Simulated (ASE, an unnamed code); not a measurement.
**How settings change the result for twisted Zr2CO2 MXene alternating trilayer, 27.80° (585 atoms)**

Aim: see how far forces, energy and gap of twisted Zr2CO2 MXene alternating trilayer, 27.80° (585 atoms) move when the settings change, and what each change costs. A setting counts as converged where the r.m.s. difference of forces stays under 1 % of the r.m.s. force.

Method: Kohn-Sham DFT, PBE+D4, PAW (set soft_2), plane waves, in the unnamed code.

## (1) The structure

The cell holds 585 atoms: 117 C, 234 Zr and 234 O. Its edges and angles: a = 20.671 Å, b = 20.671 Å, c = 31.490 Å, α = 90.0°, β = 90.0°, γ = 120.0°. It derives from Zr2CO2 (Zr2CO2 MXene). Zr2CO2 MXene (a = 3.31 Å) under Zr2CO2 MXene (a = 3.31 Å), alternating trilayer, commensurate cell of 39 unit cells a layer, twist 27.80 deg; facing planes 2.88, 2.81 Å apart; 12 Å of vacuum; layers as built, displaced by a Gaussian of 0.01 Å. Regions: layer 1, 195 atoms (39 C, 78 Zr and 78 O); layer 2, 195 atoms (39 C, 78 Zr and 78 O); layer 3, 195 atoms (39 C, 78 Zr and 78 O). Vacuum lies along c.

Limits known from the start: Beside vacuum, support functions can miss their usual error bounds without a warning.

## (2) Plane-wave single point

The first run fixes the reference, at a cutoff of 420 eV.

The input, input.yaml:

```yaml
crystal:
  lattice:
    - [20.6709, 0.0, 0.0]
    - [-10.33545, 17.90152, 0.0]
    - [0.0, 0.0, 31.49]
  atoms:
    - { symbol: C, position: [0.02667, 0.59061, 0.26358] }
    - { symbol: Zr, position: [0.10265, 0.69225, 0.30723] }
    - { symbol: Zr, position: [0.12859, 0.61465, 0.22003] }
    - { symbol: O, position: [0.12803, 0.61558, 0.33654] }
    - { symbol: O, position: [0.10232, 0.69246, 0.1908] }
    - { symbol: C, position: [0.0771, 0.77018, 0.26311] }
    - { symbol: Zr, position: [0.15505, 0.87285, 0.30669] }
    - { symbol: Zr, position: [0.17961, 0.79519, 0.22023] }
    - { symbol: O, position: [0.17925, 0.79503, 0.33703] }
    - { symbol: O, position: [0.15504, 0.87194, 0.19015] }
    - { symbol: C, position: [0.12744, 0.94811, 0.26396] }
    - { symbol: Zr, position: [0.20395, 0.05071, 0.30735] }
    - { symbol: Zr, position: [0.2315, 0.9751, 0.22032] }
    - { symbol: O, position: [0.23107, 0.97478, 0.33663] }
    - { symbol: O, position: [0.2048, 0.05151, 0.1907] }
    - { symbol: C, position: [0.9994, 0.00092, 0.26299] }
    - { symbol: Zr, position: [0.07636, 0.10142, 0.3069] }
    - { symbol: Zr, position: [0.103, 0.026, 0.22002] }
    - { symbol: O, position: [0.10228, 0.02604, 0.3367] }
    - { symbol: O, position: [0.07703, 0.10356, 0.18973] }
    - { symbol: C, position: [0.05085, 0.18032, 0.26329] }
    - { symbol: Zr, position: [0.12792, 0.28243, 0.30758] }
    - { symbol: Zr, position: [0.15421, 0.20532, 0.21978] }
    - { symbol: O, position: [0.1546, 0.20637, 0.33631] }
    - { symbol: O, position: [0.12879, 0.28221, 0.19024] }
    - { symbol: C, position: [0.10148, 0.35853, 0.26405] }
    - { symbol: Zr, position: [0.17896, 0.46081, 0.30737] }
    - { symbol: Zr, position: [0.20512, 0.38503, 0.21979] }
    - { symbol: O, position: [0.20468, 0.38485, 0.33593] }
    - { symbol: O, position: [0.17958, 0.46128, 0.19053] }
    - { symbol: C, position: [0.15326, 0.53818, 0.26424] }
    - { symbol: Zr, position: [0.23072, 0.64, 0.30747] }
    [... 547 atom lines left out ...]
    - { symbol: O, position: [0.99943, 0.33226, 0.66363] }
    - { symbol: C, position: [0.97403, 0.40926, 0.73658] }
    - { symbol: Zr, position: [0.05217, 0.51327, 0.77973] }
    - { symbol: Zr, position: [0.07753, 0.43703, 0.69286] }
    - { symbol: O, position: [0.07741, 0.43604, 0.80945] }
    - { symbol: O, position: [0.05117, 0.51322, 0.66298] }
kpoints:
  mp_grid: { grid: [3, 3, 1] }
hamiltonian:
  xc: pbe
  dispersion: d4
scf:
  occupations: { method: gaussian, width: 0.05 }
output:
  forces: true
  populations: intrinsic
  dos:
    method: { smearing: { sigma: 0.1 } }
    de: 0.1
    projected: { site_lists: { C: [C], O: [O], Zr: [Zr] } }
  eigenvalues: true
  write_density: true
  write_potential: true
  volumetric_format: npy
```

The run is started by

```
> dft run input.yaml --threads 32 --pin off --max-ram 143360MiB --backend cuda --events-out ev --progress --plain --runs-dir out
```

Numbers of over 12 decimals in the logs are rounded to 6 here.

Output:

```text
Engine: dft, aarch64-unknown-linux-gnu
Pseudopotentials: kind: paw
Pseudopotential: C, paw, valence charge 4, recommended cutoff 420 eV (normal), C.paw
Pseudopotential: Zr, paw, valence charge 12, recommended cutoff 420 eV (normal), Zr.paw
Pseudopotential: O, paw, valence charge 6, recommended cutoff 420 eV (normal), O.paw
[... 5 lines on functional and potentials left out ...]
device memory: the entry about to start is reckoned to put 182.0 GiB on a device that reports 182.5 GiB free
GPU FFT provider: cuFFT
GPU libraries: cuBLAS 13.8.1, cuFFT 12.4.0, cuSOLVER 12.3.2
GPU matrix products: emulated (plane waves: as basis.precision tells), large ones in fixed point in workspaces of 1.00 GiB
Crystal: 585 atoms, lattice volume = 11652.576 Å³
Basis set: ecut = 420 eV, 227829 PW (Γ), exchange–correlation on 288×288×432 points (8 copies of the dense FFT grid, shifted against one another)
Bands: 2925, of which v1, the nominal top of the filled ones, is band 2340 counted from 1 (2339 counted from 0)
Symmetry: 1 space group operations
Space group: P1 (ITA 1), of the structure as read, at distance tolerance 2.3e-4 Å
k-points: 5 of 9 (time reversal used)
[... 7 lines on functional and potentials left out ...]
Initial density: superposition of atomic densities (neutral atoms: chi_scale 0, normalization atom), corrected by the library's trained network
Initial wavefunctions: pseudopotential atomic-orbital guess
GPU buffer pool allocated for 4478976 grid points (all kernels)
GPU transforms: local potential and band sums: pruned to the plane-wave sphere, on 144×144×216
GPU projectors: on the FFT box's points about the atoms, with room for 3990519 of them (8 bands a pass); a geometry past the room, sums that fail their trial, or a want of GPU memory keeps the tables, and a block in half precision can take them where they are the faster
Functional: x = pbe(κ = 0.804, μ = 0.219515), c = pbe(β = 0.066725)
SCF iter   1: F=—  HF=-1141978.851567 eV  |F-HF|=—  |Δ(HF+E_count)|=         —  Δρ=4.97e-3  dr2=4.86e0  ethr=1.77e-3  ⟨swp⟩=8.0  Hψ=65474  notcnv=0  defer=1895
preconditioner: auto → Resta (q_TF=auto, 2.343 Å⁻¹)  ε∞=2.9  [insulator: Δε(μ)=1.073 eV  Ē_g=16.328 eV  σ=0.050 eV  W_gap=1.00  n_scr=2548 (ndim 8)  ℏωp=22.3 eV  f_vac=0.337  D(μ)=0.00/eV (n_scr^D=0)  ε∞_Penn≈2.9  vacuum switching on, ρ_ref=1.9e-2 e/Å³]
SCF iter   2: F=—  HF=-1141978.137086 eV  |F-HF|=—  |Δ(HF+E_count)|=   7.14e-1  Δρ=2.84e-3  dr2=1.34e0  ethr=1.04e-4  ⟨swp⟩=2.0  Hψ=22785  notcnv=0  defer=2806
SCF iter   3: F=—  HF=-1141977.986339 eV  |F-HF|=—  |Δ(HF+E_count)|=   1.51e-1  Δρ=1.32e-3  dr2=2.56e-1  ethr=2.86e-5  ⟨swp⟩=3.0  Hψ=24480  notcnv=0  defer=2678
SCF iter   4: F=—  HF=-1141978.006379 eV  |F-HF|=—  |Δ(HF+E_count)|=   2.00e-2  Δρ=8.29e-4  dr2=2.12e-1  ethr=5.46e-6  ⟨swp⟩=3.0  Hψ=17766  notcnv=0  defer=2678
SCF iter   5: F=—  HF=-1141978.003395 eV  |F-HF|=—  |Δ(HF+E_count)|=   2.98e-3  Δρ=2.03e-4  dr2=5.87e-3  ethr=4.53e-6  ⟨swp⟩=2.2  Hψ=17020  notcnv=0  defer=2678
SCF iter   6: F=—  HF=-1141977.988509 eV  |F-HF|=—  |Δ(HF+E_count)|=   1.49e-2  Δρ=1.01e-4  dr2=6.67e-4  ethr=1.25e-7  ⟨swp⟩=3.0  Hψ=23013  notcnv=0  defer=2678
SCF iter   7: F=—  HF=-1141978.010521 eV  |F-HF|=—  |Δ(HF+E_count)|=   2.20e-2  Δρ=3.95e-5  dr2=3.55e-4  ethr=1.42e-8  ⟨swp⟩=2.0  Hψ=25199  notcnv=0  defer=2793
SCF iter   8: F=—  HF=-1141978.010505 eV  |F-HF|=—  |Δ(HF+E_count)|=   1.64e-5  Δρ=1.72e-5  dr2=3.51e-5  ethr=7.59e-9  ⟨swp⟩=2.4  Hψ=17708  notcnv=0  defer=2793
SCF iter   9: F=—  HF=-1141978.010396 eV  |F-HF|=—  |Δ(HF+E_count)|=   1.08e-4  Δρ=5.66e-6  dr2=7.69e-6  ethr=7.50e-10  ⟨swp⟩=3.0  Hψ=23528  notcnv=0  defer=2793
SCF iter  10: F=—  HF=-1141978.010398 eV  |F-HF|=—  |Δ(HF+E_count)|=   1.27e-6  Δρ=3.74e-6  dr2=2.79e-6  ethr=1.64e-10  ⟨swp⟩=2.0  Hψ=21637  notcnv=0  defer=2793
SCF iter  11: F=—  HF=-1141978.010398 eV  |F-HF|=—  |Δ(HF+E_count)|=   1.24e-7  Δρ=9.99e-7  dr2=1.94e-7  ethr=5.97e-11  ⟨swp⟩=2.0  Hψ=17734  notcnv=0  defer=2793
SCF iter  12: F=—  HF=-1141978.010398 eV  |F-HF|=—  |Δ(HF+E_count)|=   1.82e-8  Δρ=7.93e-7  dr2=2.25e-7  ethr=2.14e-12  ⟨swp⟩=22.6  Hψ=140508  notcnv=0
SCF iter  13: F=-1141978.010398 eV  HF=-1141978.010398 eV  |F-HF|=3.75e-8  |Δ(HF+E_count)|=   1.09e-8  Δρ=4.39e-7  dr2=4.79e-8  ethr=2.14e-12  ⟨swp⟩=7.0  Hψ=84357  notcnv=0
SCF 1 converged in 13 iterations: F = -1141978.010398 eV  dr2 = 4.79e-8
  greatest PAW one-centre occupation: 0.995 electrons in one spin orbital (limit 2), on the Zr atom at site 136 (counted from 0), in its partial waves of l = 0
WARN: The output density's exchange-correlation potential varies sharply where the density is thin. Do not read a vacuum level from v_tot or v_xc, or from such a field of the output density. On a cell that repeats whose density bears no net charge and no dipole along the vacuum's axis use v_es (v_loc + v_h of the components); [...]
SCF converged after 13 iterations
Free energy (F): -1141978.010398 eV
Harris-Foulkes:  -1141978.010398 eV  (|F-HF|=3.75e-8)
Internal energy: -1141978.010398 eV  (E = F + TS)
E sigma→0 (E₀):  -1141978.010398 eV
Fermi energy:    6.490277 eV
--- Per-component energies (eV) ---
  E_band       = -49578.646719
  E_kinetic    = 129666.759418
  E_local      = -2917268.901513  (includes V_loc(G=0)·N_el)
  E_nonlocal   = 32239.447829
  E_hartree    = 1403736.893048
  E_xc         = -61130.342743
  E_vxc        = -74204.194378  (∫ρ·V_xc dr)
  E_paw        = -739492.793661  (= ΣΔE_a)
  E_vpaw       = -27486.308563  (= ΣTr[D̂ρ^β])
  E_aug_tail   = 0.578323  (compensation charges beyond the density's cutoff)
  E_ewald      = 1010374.880057
  E_disp       = -104.531155  (pairwise vdW)
  E_smearing   = -0.000000  (= −TS)
  E_closure    = -0.000000  (closes the sum)
  Σ components = -1141978.010398   (vs F -1141978.010398, Δ=0.00e0)
--- Forces (eV/Å), atoms counted from 1 ---
[... 585 lines of forces left out ...]
  max |Σ_I F_I| component: 1.32e-5 eV/Å
--- Band table (eV; the first three rows and the last of 5) ---
--- intrinsic populations: 585 sites ---
  site symbol       q [e]
[... 585 lines, one an atom, left out ...]
  spilling = -0.000000 (of n_electrons = 4680.000000)
```

Wall time 5.3 min (1 × NVIDIA GB200 with 32 threads of Arm Neoverse V2, shared host); peak memory 16 GiB; 8.8 min of CPU time.

In the SCF lines HF is the Harris–Foulkes energy and dr2 the Hartree energy of the density residual, in eV; the loop may stop once dr2 is under the threshold and the program's other checks hold. Hψ counts applications of the Hamiltonian.

That memory is the host's; the program planned up to 182 GiB on the GPU. Forces of this run were stored rounded, and per-atom blocks of the log weren't kept.

The program notes that it cut back its work space to fit the memory limit and the exchange-correlation potential is rough where the density is thin.

Numbers from this run:

| Item | Value |
| --- | --- |
| free energy | -1141978.0104 eV |
| free energy per atom | -1952.0992 eV/atom |
| SCF cycles | 13 |
| r.m.s. force component | 0.3192 eV/Å |
| longest force | 1.12 eV/Å |
| Fermi energy | 6.49 eV |
| gap (highest filled to lowest empty level) | 1.005 eV |
| potential in mid-vacuum, over the Fermi level | 5.096 eV |
| potential 4.5 Å over the upper face | 5.093 eV |
| potential 4.5 Å under the lower face | 5.1 eV |

The r.m.s. force component of 0.32 eV/Å sets the scale for the differences below.

## (3) K-mesh 4×4×1

A denser mesh tests the sampling of the Brillouin zone.

input.yaml, the sections that differ from step 2:

```yaml
kpoints:
  mp_grid: { grid: [4, 4, 1] }
output:
  forces: true
  populations: true
  dos:
    method: { smearing: { sigma: 0.15 } }
    de: 0.1
    projected: { site_lists: { C: [C], O: [O], Zr: [Zr] } }
  eigenvalues: true
# crystal, hamiltonian, scf: as in step 2
```

Output:

```text
Engine: dft, aarch64-unknown-linux-gnu
Pseudopotentials: kind: paw
Pseudopotential: C, paw, valence charge 4, recommended cutoff 420 eV (normal), C.paw
Pseudopotential: Zr, paw, valence charge 12, recommended cutoff 420 eV (normal), Zr.paw
Pseudopotential: O, paw, valence charge 6, recommended cutoff 420 eV (normal), O.paw
[... 5 lines on functional and potentials left out ...]
name one with --spill-dir DIR, on a local disk that has 49.64 GiB free on top of a fifth of its size, which is kept free (a 1 TiB disk: 254.44 GiB free)
with nothing else changed it takes a maximum of at least 153.07 GiB, with nothing to spare, and 168.38 GiB leaves up to a tenth: --max-ram 168.38GiB where that set the maximum, else more of the term that did, and with no share typed, where 168.38 GiB is over 0.88 of the host's memory or its container's limit, [...]
```

The job ended after 22 s (1 × NVIDIA GB200 with 32 threads; peak memory 1.3 GiB).

That memory is the host's.

The run ended with an error.

## (4) K-mesh 4×4×1

Large cells are often run on few k-points; this run checks whether the reference had enough. Besides, the exchange-correlation grid changes.

Changes to input.yaml since step 3:

```diff
@@ -22 +22,3 @@
   eigenvalues: true
+basis:
+  xc_grid: 1
```

Output:

```text
Engine: dft, aarch64-unknown-linux-gnu
Pseudopotentials: kind: paw
Pseudopotential: C, paw, valence charge 4, recommended cutoff 420 eV (normal), C.paw
Pseudopotential: Zr, paw, valence charge 12, recommended cutoff 420 eV (normal), Zr.paw
Pseudopotential: O, paw, valence charge 6, recommended cutoff 420 eV (normal), O.paw
Functional definition: PBE
  parameter kappa = 0.804
  parameter beta = 0.066725
  exchange = pbe_x(kappa = kappa, mu = beta*pi^2/3)
  correlation = pbe_c(beta = beta)
name one with --spill-dir DIR, on a local disk that has 49.64 GiB free on top of a fifth of its size, which is kept free (a 1 TiB disk: 254.44 GiB free)
with nothing else changed it takes a maximum of at least 152.47 GiB, with nothing to spare, and 167.71 GiB leaves up to a tenth: --max-ram 167.71GiB where that set the maximum, else more of the term that did, and with no share typed, where 167.71 GiB is over 0.88 of the host's memory or its container's limit, [...]
```

Wall time 10 s (1 × NVIDIA GB200 with 32 threads); peak memory 1.3 GiB.

That memory is the host's.

The run ended with an error.

## (5) Support functions high

With localised support functions most steps grow linearly with size, though the diagonalisation grows faster unless the density matrix is cut; this run measures error and cost at this size. Besides, the program derives a nominal cutoff of 631 eV for this run, against the reference's 420.

This step: Kohn-Sham DFT, PBE+D4, PAW (set soft_2), localised support functions (high) (unnamed code).

input.yaml, the sections that differ from step 4:

```yaml
kpoints:
  mp_grid: { grid: [3, 3, 1] }
scf:
  occupations: { method: gaussian, width: 0.05 }
  eigensolver: { kind: { support_functions: { accuracy: high } } }
  mixing: { beta: 0.2 }
  max_iter: 150
output:
  forces: true
  eigenvalues: true
# crystal, hamiltonian: as in step 4
# basis: removed
```

Output:

```text
Warning: scf.eigensolver.kind.support_functions: disabling space-group detection — the functions' gradient is summed over unrotated k-points, so no spatial operation reduces the k-mesh or symmetrises the density; time reversal is kept, so that k and −k are solved as one point where they differ and the mesh holds both, and exact exchange and, on two spinor components, a DFT+U term hold to it where the run has them: [...]
Warning: basis.ecutwfc = 631 eV, auto-derived: no grid that the accuracy of the support functions lays serves the files at the lower one that their records recommend; a deck with other species or settings can derive another value
settings of this run that can trade accuracy for cost: scf.eigensolver.kind.support_functions [...]
[...]
GPU FFT provider: cuFFT
GPU libraries: cuBLAS 13.8.1, cuFFT 12.4.0, cuSOLVER 12.3.2
[...]
Crystal: 585 atoms, lattice volume = 11652.576 Å³
Basis set: ecut = 631 eV, 419415 PW (Γ), exchange–correlation on 432×432×640 points (8 copies of the dense FFT grid, shifted against one another)
Bands: 2808, of which v1, the nominal top of the filled ones, is band 2340 counted from 1 (2339 counted from 0)
Symmetry: 1 space group operations
k-points: 5 of 9 (time reversal used)
[...]
GPU buffer pool allocated for 14929920 grid points (all kernels)
[...]
SCF iter   1: F=—  HF=-1142501.004765 eV  |F-HF|=—  |Δ(HF+E_count)|=         —  Δρ=1.47e-1  dr2=3.15e3  ethr=1.00e-1
[...]
SCF iter  20: F=—  HF=-1141980.229639 eV  |F-HF|=—  |Δ(HF+E_count)|=   1.46e-3  Δρ=4.05e-6  dr2=1.64e-6  ethr=7.40e-11  κ⁻¹=5.6e-6(r=7)
SCF iter  21: F=-1141980.230960 eV  HF=-1141980.230960 eV  |F-HF|=1.95e-7  |Δ(HF+E_count)|=   1.32e-3  Δρ=2.37e-6  dr2=8.53e-7  ethr=3.51e-11
SCF 1 converged in 21 iterations: F = -1141980.263966 eV  dr2 = 8.53e-7
[...]
SCF converged after 21 iterations
Stability not checked: this state was not tested for a lower state beside it, because the mixer in use, unlike msr1, does not test its closes by its own steps (another_mixer; see scf.mixing.algorithm and scf.lower_state_search)
Free energy (F): -1141980.263966 eV
[...]
Internal energy: -1141980.263966 eV  (E = F + TS)
E sigma→0 (E₀):  -1141980.263966 eV
Fermi energy:    6.490522 eV
[...]
Σ components = -1141980.263966   (vs F -1141980.263966, Δ=0.00e0)
--- Forces (eV/Å), atoms counted from 1 ---
[... 585 lines of forces left out ...]
  max |Σ_I F_I| component: 1.85e-3 eV/Å
--- Band table (eV; the first three rows and the last of 5) ---
```

Run time: 3.4 min. Hardware: 1 × NVIDIA GB200 with 32 threads; peak memory 8.4 GiB.

That memory is the host's; the program planned up to 109 GiB on the GPU.

The program notes that the band table was not solved further than the SCF left it, the correction for the support functions is uncertain and it switched symmetry off.

Keys that differ from the reference: support_functions.accuracy = "high", scf.max_iter = 150 and scf.mixing.beta = 0.2.

Forces differ from the reference by 1.2 meV/Å r.m.s., 0.37 % of their size, within a tolerance of 1 %; the energy by -3.9 meV/atom.

## (6) Γ point alone

Γ alone is the cheapest sampling; it is sound only if the cell is large enough.

This step: Kohn-Sham DFT, PBE+D4, PAW (set soft_2), plane waves (unnamed code).

input.yaml, the sections that differ from step 5:

```yaml
kpoints:
  mp_grid: { grid: [1, 1, 1] }
scf:
  occupations: { method: gaussian, width: 0.05 }
output:
  forces: true
  populations: intrinsic
  dos:
    method: { smearing: { sigma: 0.08 } }
    de: 0.1
    projected: { site_lists: { C: [C], O: [O], Zr: [Zr] } }
  eigenvalues: true
# crystal, hamiltonian: as in step 5
```

Output:

```text
[...]
GPU FFT provider: cuFFT
GPU libraries: cuBLAS 13.8.1, cuFFT 12.4.0, cuSOLVER 12.3.2
[...]
Crystal: 585 atoms, lattice volume = 11652.576 Å³
Basis set: ecut = 420 eV, 227829 PW (Γ), exchange–correlation on 288×288×432 points (8 copies of the dense FFT grid, shifted against one another)
Bands: 2925, of which v1, the nominal top of the filled ones, is band 2340 counted from 1 (2339 counted from 0)
Symmetry: 1 space group operations
[...]
k-points: 1
[...]
GPU buffer pool allocated for 4478976 grid points (all kernels)
[...]
SCF iter   1: F=—  HF=-1141978.641629 eV  |F-HF|=—  |Δ(HF+E_count)|=         —  Δρ=5.00e-3  dr2=4.95e0  ethr=1.77e-3  ⟨swp⟩=8.0  Hψ=13133  notcnv=0  defer=354
[...]
SCF iter  13: F=-1141977.783150 eV  HF=-1141977.783150 eV  |F-HF|=2.49e-8  |Δ(HF+E_count)|=   8.48e-8  Δρ=3.88e-7  dr2=3.46e-8  ethr=2.14e-12  ⟨swp⟩=2.0  Hψ=6690  notcnv=0
SCF 1 converged in 13 iterations: F = -1141977.783150 eV  dr2 = 3.46e-8
[...]
SCF converged after 13 iterations
Free energy (F): -1141977.783150 eV
[...]
Internal energy: -1141977.783150 eV  (E = F + TS)
E sigma→0 (E₀):  -1141977.783150 eV
Fermi energy:    6.510970 eV
[...]
--- Forces (eV/Å), atoms counted from 1 ---
[... 585 lines of forces left out ...]
  max |Σ_I F_I| component: 1.03e-5 eV/Å
--- Band table (eV) ---
[... left out ...]
--- intrinsic populations: 585 sites ---
  site symbol       q [e]
[... 585 lines, one an atom, left out ...]
  spilling = -0.000000 (of n_electrons = 4680.000000)
```

Run time: 23 s. Hardware: 1 × NVIDIA GB200 with 32 threads; peak memory 8.5 GiB; 1.7 min of CPU time.

That memory is the host's; the program planned up to 71.2 GiB on the GPU.

Forces differ from the reference by 1.7 meV/Å r.m.s., 0.54 % of their size, within a tolerance of 1 %; the energy by +0.39 meV/atom and the gap by +0.036 eV. The setting is coarser than the default on purpose.

(Continued in part 2 of 2.)

[Logs are printed without paths, hosts, clocks, repeated set-up lines and the standing remarks that a program may print on its own settings, such as how far it seeks lower states.]

[Hosts, paths, dates, database ids (printed as entryN), source tags and the programs' standing remarks are cut or masked in the printed files.]
